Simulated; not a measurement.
# Cs on Al(100), ontop start, 2x2 cell: work function, bands and core levels, part 2 of 5

Wanted: core-level shifts and unfolded surface bands for Cs on Al(100), ontop start, 2x2 cell. Spin–orbit coupling is left out of the bands throughout.

DFT, PBE, plane-wave PAW, default files, scalar-relativistic.

So far, work function, upper face (eV): step 2 (the clean face) 4.27.

**3. Relaxation**

System of this step: CsAl20. The cell holds 21 atoms: 1 Cs and 20 Al. Cell: a = 5.713 Å, b = 5.713 Å, c = 26.530 Å, α = 90.0°, β = 90.0°, γ = 90.0°. It derives from Al. How the cell was made: adsorbate; added: Cs; site: ontop; coverage 0.25 monolayer; cell: 2x2; on one face. Regions: ad, 1 atom (1 Cs); L1, 4 atoms (4 Al); L2, 4 atoms (4 Al); L3, 4 atoms (4 Al); rest, 8 atoms (8 Al). Vacuum lies along c.

The cut or typed positions aren't at rest, and spectra shift with geometry, so the relaxation comes first. 12 atoms are held to stand for the bulk. A dipole correction cancels the field between unlike faces.

Input file input.yaml:

```yaml
crystal:
  lattice:
    - [5.713422792, 0.0, 0.0]
    - [0.0, 5.713422792, 0.0]
    - [0.0, 0.0, 26.53]
  atoms:
    - { symbol: Cs, position: [0.001918848, 0.0, 0.717301168] }
    - { symbol: Al, position: [0.0, 0.0, 0.587259706] }
    - { symbol: Al, position: [0.5, 0.0, 0.587259706] }
    - { symbol: Al, position: [0.0, 0.5, 0.587259706] }
    - { symbol: Al, position: [0.5, 0.5, 0.587259706] }
    - { symbol: Al, position: [0.25, 0.25, 0.511119487] }
    - { symbol: Al, position: [0.75, 0.25, 0.511119487] }
    - { symbol: Al, position: [0.25, 0.75, 0.511119487] }
    - { symbol: Al, position: [0.75, 0.75, 0.511119487] }
    - { symbol: Al, position: [0.0, 0.0, 0.434979269] }
    - { symbol: Al, position: [0.5, 0.0, 0.434979269] }
    - { symbol: Al, position: [0.0, 0.5, 0.434979269] }
    - { symbol: Al, position: [0.5, 0.5, 0.434979269] }
    - { symbol: Al, position: [0.25, 0.25, 0.35883905] }
    - { symbol: Al, position: [0.75, 0.25, 0.35883905] }
    - { symbol: Al, position: [0.25, 0.75, 0.35883905] }
    - { symbol: Al, position: [0.75, 0.75, 0.35883905] }
    - { symbol: Al, position: [0.0, 0.0, 0.282698832] }
    - { symbol: Al, position: [0.5, 0.0, 0.282698832] }
    - { symbol: Al, position: [0.0, 0.5, 0.282698832] }
    - { symbol: Al, position: [0.5, 0.5, 0.282698832] }
kpoints:
  mp_grid: { grid: [6, 6, 1] }
scf:
  occupations: { method: fermi_dirac, width: 0.05 }
  n_extra_bands: 16
hamiltonian:
  xc: pbe
  pseudopotentials: { kind: paw }
output:
  forces: true
  write_potential: true
  volumetric_format: []
efield:
  axis: 3
  dipole_correction: true
relax:
  f_tol: 0.03
  max_steps: 45
  constraints: [{ sites: [9, 10, 11, 12, 13, 14, 15, 16, 17, 18, 19, 20] }]
```

Launch:

```sh
dft run input.yaml --threads 4 --pin off --max-ram 12288MiB --backend cpu --events-out ev --progress --plain --runs-dir out
```

Numbers of over 12 decimals in the logs are rounded to 6 here.

The log of the run:

```text
[...]
Crystal: 21 atoms, lattice volume = 866.024 Å³
Basis set: ecut = 420 eV, 17021 PW (Γ), exchange–correlation on 80×80×360 points (8 copies of the dense FFT grid, shifted against one another)
Bands: 51, of which v1, the nominal top of the filled ones, is band 35 counted from 1 (34 counted from 0)
Symmetry: 2 space group operations
[...]
k-points: 16 of 36 (time reversal used)
[...]
SCF iter   1: F=—  HF=-16417.648210 eV  |F-HF|=—  |Δ(HF+E_count)|=         —  Δρ=1.79e-3  dr2=1.06e0  ethr=1.77e-3  p=0.498 e·Å  D=1.04e-1 V/Å  ΔV_dip=-2.76 eV  dr2_dipole=3.10e-1  V_vac-E_F(+/−)=1.46/4.23 eV  ⟨swp⟩=18.2  Hψ=7147  notcnv=0  defer=14
[...]
SCF iter   7: F=-16417.581611 eV  HF=-16417.581616 eV  |F-HF|=4.54e-6  |Δ(HF+E_count)|=   5.63e-7  Δρ=1.04e-5  dr2=1.13e-5  ethr=3.26e-8  p=0.427 e·Å  D=8.92e-2 V/Å  ΔV_dip=-2.37 eV  dr2_dipole=2.02e-9  V_vac-E_F(+/−)=1.98/4.35 eV  ⟨swp⟩=13.6  Hψ=7634  notcnv=0
WARN: efield: at this solve's end the planar-averaged density reaches 1.01e-4 e/Å³ inside the ramp window [0.9123, 0.0877] (bound 1e-5 e/Å³); the window's nearer edge stands 5.17 Å from this solve's nearest atom along the axis. Its work functions, free energy, forces, stress, dipole, levels and responses can be off, and this figure does not tell by how much. The cell may have no vacuum along `efield.axis`. A short vacuum, a low `basis.ecutwfc` or `basis.ecutrho_ratio` and negative occupations (`scf.occupations.method`) can put density there. See the manual's quickstart, § The vacuum guard
SCF 1 converged in 7 iterations: F = -16417.581611 eV  dr2 = 1.13e-5
[...]
relax step   1: F+E_penalty+E_count = -16417.58161112 eV  Δ(F+E_penalty+E_count) = +0.000e0 eV  max|allowed force component| = 2.610e-1 eV/Å  Δτ_max = 0.0000 Å  (7 SCF iters, dr2 threshold 2.25e-5 eV, accepted)
[...]
SCF iter   6: F=-16417.639276 eV  HF=-16417.639277 eV  |F-HF|=9.93e-7  |Δ(HF+E_count)|=   4.22e-7  Δρ=4.36e-6  dr2=2.08e-6  ethr=6.17e-9  p=0.444 e·Å  D=9.27e-2 V/Å  ΔV_dip=-2.46 eV  dr2_dipole=2.23e-7  V_vac-E_F(+/−)=1.89/4.36 eV  ⟨swp⟩=14.3  Hψ=7139  notcnv=0
[...]
SCF 2 converged in 6 iterations: F = -16417.639276 eV  dr2 = 2.08e-6
relax step   2: F+E_penalty+E_count = -16417.63927586 eV  Δ(F+E_penalty+E_count) = -5.766e-2 eV  max|allowed force component| = 5.628e-2 eV/Å  Δτ_max = 0.1167 Å  (6 SCF iters, dr2 threshold 4.26e-6 eV, accepted)
SCF iter   1: F=—  HF=-16417.642093 eV  |F-HF|=—  |Δ(HF+E_count)|=         —  Δρ=3.66e-4  dr2=1.10e-2  ethr=6.16e-5  p=0.444 e·Å  D=9.27e-2 V/Å  ΔV_dip=-2.46 eV  dr2_dipole=2.55e-5  V_vac-E_F(+/−)=1.89/4.36 eV  ⟨swp⟩=3.1  Hψ=1928  notcnv=0  defer=58
[...]
SCF iter   7: F=-16417.641871 eV  HF=-16417.641871 eV  |F-HF|=2.48e-8  |Δ(HF+E_count)|=   9.65e-9  Δρ=9.62e-7  dr2=5.11e-8  ethr=1.45e-10  p=0.449 e·Å  D=9.39e-2 V/Å  ΔV_dip=-2.49 eV  dr2_dipole=2.42e-8  V_vac-E_F(+/−)=1.86/4.36 eV  ⟨swp⟩=12.8  Hψ=6312  notcnv=0
[...]
SCF 3 converged in 7 iterations: F = -16417.641871 eV  dr2 = 5.11e-8
relax step   3: F+E_penalty+E_count = -16417.64187066 eV  Δ(F+E_penalty+E_count) = -2.595e-3 eV  max|allowed force component| = 2.021e-2 eV/Å  Δτ_max = 0.0330 Å  (7 SCF iters, accepted)
NSCF: frozen V_eff on 16 k-points
[...]
WARN: The output density's exchange-correlation potential varies sharply where the density is thin. Do not read a vacuum level from v_tot or v_xc, or from such a field of the output density. On a cell that repeats whose density bears no net charge and no dipole along the vacuum's axis use v_es (v_loc + v_h of the components); under efield.dipole_correction with no amplitude use v_es + v_field, which holds any externa [...]
SCF converged after 7 iterations
Free energy (F): -16417.641871 eV
[...]
Internal energy: -16417.523523 eV  (E = F + TS)
E sigma→0 (E₀):  -16417.582697 eV
Entropy (-TS):   -0.118348 eV (-5.636 meV/atom)
Fermi energy:    1.752308 eV
Dipole field:    D = 0.094018 V/Å  (p = 0.449966 e·Å, saw-weighted, corrected)
Work function:   Φ+ = 1.8608 eV (in doubt: plateau slope 1.3e-2 eV/Å)   Φ− = 4.3575 eV
[...]
Vacuum region:   at the solve's end the planar-averaged density reaches 8.49e-5 e/Å³ inside the ramp window [0.9123, 0.0877] (bound 1e-5 e/Å³)
[...]
--- Forces (eV/Å), atoms counted from 1 ---
  atom   1  Cs     0.00002545     0.00000000    -0.02020628
  atom   2  Al    -0.00051832     0.00000000    -0.00476706
  atom   3  Al    -0.00013859     0.00000000     0.00297256
  atom   4  Al    -0.00025837     0.00000000     0.00294487
  atom   5  Al     0.00039058     0.00000000     0.00735121
  atom   6  Al    -0.01546065    -0.01535035    -0.00254419
  atom   7  Al     0.01564804    -0.01585929    -0.00113588
  atom   8  Al    -0.01546065     0.01535035    -0.00254419
  atom   9  Al     0.01564804     0.01585929    -0.00113588
  atom  10  Al     0.00021819     0.00000000     0.06934682
  atom  11  Al    -0.00016252     0.00000000     0.00024960
  atom  12  Al     0.00039729     0.00000000     0.00020804
  atom  13  Al    -0.00028461     0.00000000    -0.07187553
  atom  14  Al     0.00346305     0.00349670     0.15878149
  atom  15  Al    -0.00346713     0.00343781     0.15884986
  atom  16  Al     0.00346305    -0.00349670     0.15878149
  atom  17  Al    -0.00346713    -0.00343781     0.15884986
  atom  18  Al    -0.00003101     0.00000000    -0.15009598
  atom  19  Al     0.00000434     0.00000000    -0.14889377
  atom  20  Al    -0.00000607     0.00000000    -0.14889197
  atom  21  Al    -0.00000286     0.00000000    -0.16668489
  max |Σ_I F_I| component: 4.40e-4 eV/Å
--- Band table (eV; the first three rows and the last of 16) ---
  k-point 0: bands = [... 31 lower, 0.6338, 1.2768, 1.4726, 1.4726, 1.5004, 1.6656, 1.6948, 1.7389, ... 12 higher]
  k-point 1: bands = [... 31 lower, 0.7712, 1.2268, 1.5884, 1.6464, 1.6617, 1.8022, 2.2915, 2.4152, ... 12 higher]
  k-point 2: bands = [... 31 lower, 1.1986, 1.3802, 1.4143, 1.7087, 2.0254, 2.1784, 2.8428, 2.8775, ... 12 higher]
  k-point 15: bands = [... 31 lower, 1.7153, 2.1464, 2.1464, 2.1850, 2.2115, 2.7319, 2.7657, 2.7657, ... 12 higher]
--- Relaxed structure (3 steps of the walk, 3 accepted, 0 SCFs on fresh bases) ---
  F+E_penalty+E_count = -16417.64187066 eV   max|allowed force component| = 2.021e-2 eV/Å
  atoms:
    - { symbol: Cs, position: [8.390557402099956e-5, 0.0, 0.711952] }
    - { symbol: Al, position: [4.3736669097717556e-5, 0.0, 0.582975] }
    - { symbol: Al, position: [0.500066, 0.0, 0.591342] }
    - { symbol: Al, position: [2.7980679313419296e-6, 0.5, 0.591343] }
    - { symbol: Al, position: [0.499993, 0.5, 0.592730] }
    - { symbol: Al, position: [0.252997, 0.252981, 0.511376] }
    - { symbol: Al, position: [0.747029, 0.252990, 0.511363] }
    - { symbol: Al, position: [0.252997, 0.747019, 0.511376] }
    - { symbol: Al, position: [0.747029, 0.747010, 0.511363] }
    - { symbol: Al, position: [0.0, 0.0, 0.434979269] }
    - { symbol: Al, position: [0.5, 0.0, 0.434979269] }
    - { symbol: Al, position: [0.0, 0.5, 0.434979269] }
    - { symbol: Al, position: [0.5, 0.5, 0.434979269] }
    - { symbol: Al, position: [0.25, 0.25, 0.358839] }
    - { symbol: Al, position: [0.750000, 0.25, 0.358839] }
    - { symbol: Al, position: [0.25, 0.750000, 0.358839] }
    - { symbol: Al, position: [0.750000, 0.750000, 0.358839] }
    - { symbol: Al, position: [0.0, 0.0, 0.282698832] }
    - { symbol: Al, position: [0.5, 0.0, 0.282698832] }
    - { symbol: Al, position: [0.0, 0.5, 0.282698832] }
    - { symbol: Al, position: [0.5, 0.5, 0.282698832] }
```

It took 47 s on 4 threads of Intel Xeon 6975P-C (Granite Rapids), shared host; peak memory 1.6 GiB; 3 min of CPU time.

Step by step:

| step | energy less that of the first step (eV) | largest force component (eV/Å) |
| --- | --- | --- |
| 1 | 0.0000 | 0.2610 |
| 2 | -0.0577 | 0.0563 |
| 3 | -0.0603 | 0.0202 |

Forces are held to the 2 operations that the run works with; a distortion that breaks them can't arise in this run.

The atoms that moved most (Å):

| atom | dx | dy | dz | length |
| --- | --- | --- | --- | --- |
| Al5 | 0.000 | 0.000 | 0.145 | 0.145 |
| Cs1 | -0.010 | 0.000 | -0.142 | 0.142 |
| Al2 | 0.000 | 0.000 | -0.114 | 0.114 |
| Al4 | 0.000 | 0.000 | 0.108 | 0.108 |
| Al3 | 0.000 | 0.000 | 0.108 | 0.108 |
| Al6 | 0.017 | 0.017 | 0.007 | 0.025 |
| Al8 | 0.017 | -0.017 | 0.007 | 0.025 |
| Al7 | -0.017 | 0.017 | 0.006 | 0.025 |

This step gave:

```
free energy               : -16417.6419 eV
energy at zero smearing   : -16417.5827 eV
smearing term TS          : 0.1183 eV
Fermi energy              : 1.752 eV
symmetry operations       : 2
work function, upper face : 1.861 eV
work function, lower face : 4.357 eV
```

The relaxation ends 2.9 meV an atom lower, with a largest force component of 0.020 eV/Å on the free atoms. Between step 2 and this run (21 atoms) the value for the work function, upper face moves from 4.27 eV to 1.86 eV (-56 %).

(Continued in part 3 of 5.)

[Logs are printed without paths, hosts, clocks, repeated set-up lines and the standing remarks that a program may print on its own settings, such as how far it seeks lower states.]

[Hosts, paths, dates, database ids (printed as entryN), source tags and the programs' standing remarks are cut or masked in the printed files.]

[Maps of the electrostatic potential energy from the program leave out the sawtooth potential of an applied field or a dipole correction, so their vacuum need not be flat; work functions include it.]
